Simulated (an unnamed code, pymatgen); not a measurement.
# Powder pattern of ZnGa₂Se₃S

```cif
data_sample
_cell_length_a 3.82197
_cell_length_b 3.82197
_cell_length_c 37.80168
_cell_angle_alpha 90.0000
_cell_angle_beta 90.0000
_cell_angle_gamma 120.0000
_space_group_name_H-M_alt 'R3m'
_space_group_IT_number 160
loop_
_space_group_symop_operation_xyz
  'x,y,z'
  '-y,x-y,z'
  '-x+y,-x,z'
  '-y,-x,z'
  '-x+y,y,z'
  'x,x-y,z'
  'x+333333/1000000,y+666667/1000000,z+666667/1000000'
  '-y+333333/1000000,x-y+666667/1000000,z+666667/1000000'
  '-x+y+333333/1000000,-x+666667/1000000,z+666667/1000000'
  '-y+333333/1000000,-x+666667/1000000,z+666667/1000000'
  '-x+y+333333/1000000,y+666667/1000000,z+666667/1000000'
  'x+333333/1000000,x-y+666667/1000000,z+666667/1000000'
  'x+666667/1000000,y+333333/1000000,z+333333/1000000'
  '-y+666667/1000000,x-y+333333/1000000,z+333333/1000000'
  '-x+y+666667/1000000,-x+333333/1000000,z+333333/1000000'
  '-y+666667/1000000,-x+333333/1000000,z+333333/1000000'
  '-x+y+666667/1000000,y+333333/1000000,z+333333/1000000'
  'x+666667/1000000,x-y+333333/1000000,z+333333/1000000'
loop_
_atom_site_label
_atom_site_type_symbol
_atom_site_fract_x
_atom_site_fract_y
_atom_site_fract_z
_atom_site_occupancy
  Se1 Se 0.000000 0.000000 0.29377 1
  Se2 Se 0.666667 0.333333 0.03386 1
  Se3 Se 0.000000 0.000000 0.12525 1
  Ga1 Ga 0.000000 0.000000 0.23071 1
  Ga2 Ga 0.000000 0.000000 0.00026 1
  Zn1 Zn 0.666667 0.333333 0.10347 1
  S1 S 0.666667 0.333333 0.20783 1
```

A made-up structure: cell and coordinates come from a r2SCAN relaxation of a made-up starting structure.

Give the powder pattern for Cu Kα1 X-rays, λ = 1.54056 Å, 2θ from 5° to 60° (lines of intensity 1 or more; no thermal factor).

```
2θ (°)    d (Å)      I     hkl
 7.009  12.6006   57.1     003
14.045   6.3003    6.8     006
21.135   4.2002   55.6     009
27.019   3.2973   34.3     101
27.332   3.2603   83.5     012
28.307   3.1501   18.5  0 0 12
28.550   3.1239   38.7     104
29.434   3.0321   10.7     015
31.680   2.8220   48.7     107
33.014   2.7110   29.2     018
35.595   2.5201    5.4  0 0 15
36.037   2.4902   29.6  1 0 10
37.702   2.3840   22.5  0 1 11
41.293   2.1845   37.4  1 0 13
43.035   2.1001    2.4  0 0 18
43.204   2.0923   22.2  0 1 14
47.227   1.9230    6.4  1 0 16
47.542   1.9110  100.0     110
48.120   1.8894    3.9     113
49.331   1.8458   66.1  0 1 17
49.823   1.8287    1.9     116
50.671   1.8001    1.1  0 0 21
52.570   1.7394   27.4     119
53.708   1.7052   13.9  1 0 19
55.535   1.6534    4.3     021
55.708   1.6487   11.0     202
56.257   1.6339   14.9  1 1 12
56.396   1.6302    5.7     024
56.909   1.6167    1.6     205
58.261   1.5823    8.2     027
58.556   1.5751    1.9  0 0 24
59.097   1.5619    5.1     208
```

The strongest lines are 110 at 47.54°, 012 at 27.33° and 0 1 17 at 49.33°. Calculated with pymatgen: kinematic powder X-ray diffraction, neutral independent atoms without anomalous dispersion, Lorentz-polarisation factor of an unpolarised beam without monochromator. In this Laue class inequivalent planes fall at the same angle; a line is named by one strong member, which may differ between radiations.

Intensity goes as |F|² × multiplicity × Lorentz-polarisation factor, with F = Σ f exp(−B s²) × Σ exp 2πi(hx + ky + lz) over the elements, s = sin θ/λ (f in electrons):

| hkl | s (Å⁻¹) | Se: f·T × phase sum | Ga: f·T × phase sum | Zn: f·T × phase sum | S: f·T × phase sum | abs F | m | LP | I |
| --- | --- | --- | --- | --- | --- | --- | --- | --- | --- |
| 110 | 0.262 | 24.59 × (9.00) | 22.74 × (6.00) | 22.05 × (3.00) | 9.70 × (3.00) | 453.0 | 6 | 9.8 | 100.0 |
| 0 0 12 | 0.159 | 28.78 × (-8.46+1.14i) | 26.47 × (3.35-2.92i) | 25.81 × (0.16+3.00i) | 12.31 × (-3.00+0.11i) | 190.6 | 2 | 30.6 | 18.5 |
| 018 | 0.184 | 27.64 × (-1.15+0.64i) | 25.52 × (4.70-2.44i) | 24.87 × (1.59+2.54i) | 11.54 × (3.00-0.08i) | 163.3 | 6 | 22.0 | 29.2 |

For 110, |F| is 100 % of what all atoms in phase would give; for 018 it is 32 %.

Give the powder pattern for neutrons of λ = 1.909 Å, 2θ from 5° to 55° (lines of intensity 0.5 or more; no thermal factor).

```
2θ (°)    d (Å)      I     hkl
 8.689  12.6006   66.7     003
17.428   6.3003    6.4     006
26.271   4.2002   55.5     009
33.653   3.2973   45.6     101
34.047   3.2603  100.0     012
35.276   3.1501   23.6  0 0 12
35.583   3.1239   48.1     104
36.698   3.0321   16.9     015
39.538   2.8220   82.1     107
41.230   2.7110   37.5     018
44.513   2.5201    7.6  0 0 15
45.076   2.4902   54.5  1 0 10
47.204   2.3840   32.1  0 1 11
51.817   2.1845   66.3  1 0 13
54.066   2.1001    5.4  0 0 18
54.285   2.0923   43.3  0 1 14
```

The strongest lines are 012 at 34.05°, 107 at 39.54° and 003 at 8.69°. Calculated with pymatgen: kinematic powder neutron diffraction, constant wavelength, bound coherent scattering lengths of natural elements, Lorentz factor 1/(sin² θ cos θ), nuclear scattering alone. In this Laue class inequivalent planes fall at the same angle; a line is named by one strong member, which may differ between radiations.

Scattering powers: Se Z = 34, b = 7.97 fm, Ga Z = 31, b = 7.288 fm, Zn Z = 30, b = 5.68 fm and S Z = 16, b = 2.847 fm.

What the underlying runs cost (ZnGa2Se3S), all on 4 threads of Arm Neoverse V1, shared host:

| program | run | level | atoms | k-mesh | cutoff | wall time |
| --- | --- | --- | --- | --- | --- | --- |
| pymatgen | X-ray powder pattern | – | – | – | – | 1.7 s |
| pymatgen | neutron powder pattern | – | – | – | – | 1.7 s |
| unnamed code | cell relaxation | r2SCAN | 7 | 8×8×8 | 500 eV | 3.4 min |

[Logs are printed without paths, hosts, clocks, repeated set-up lines and the standing remarks that a program may print on its own settings, such as how far it seeks lower states.]

[A formula made up here can match a known compound.]
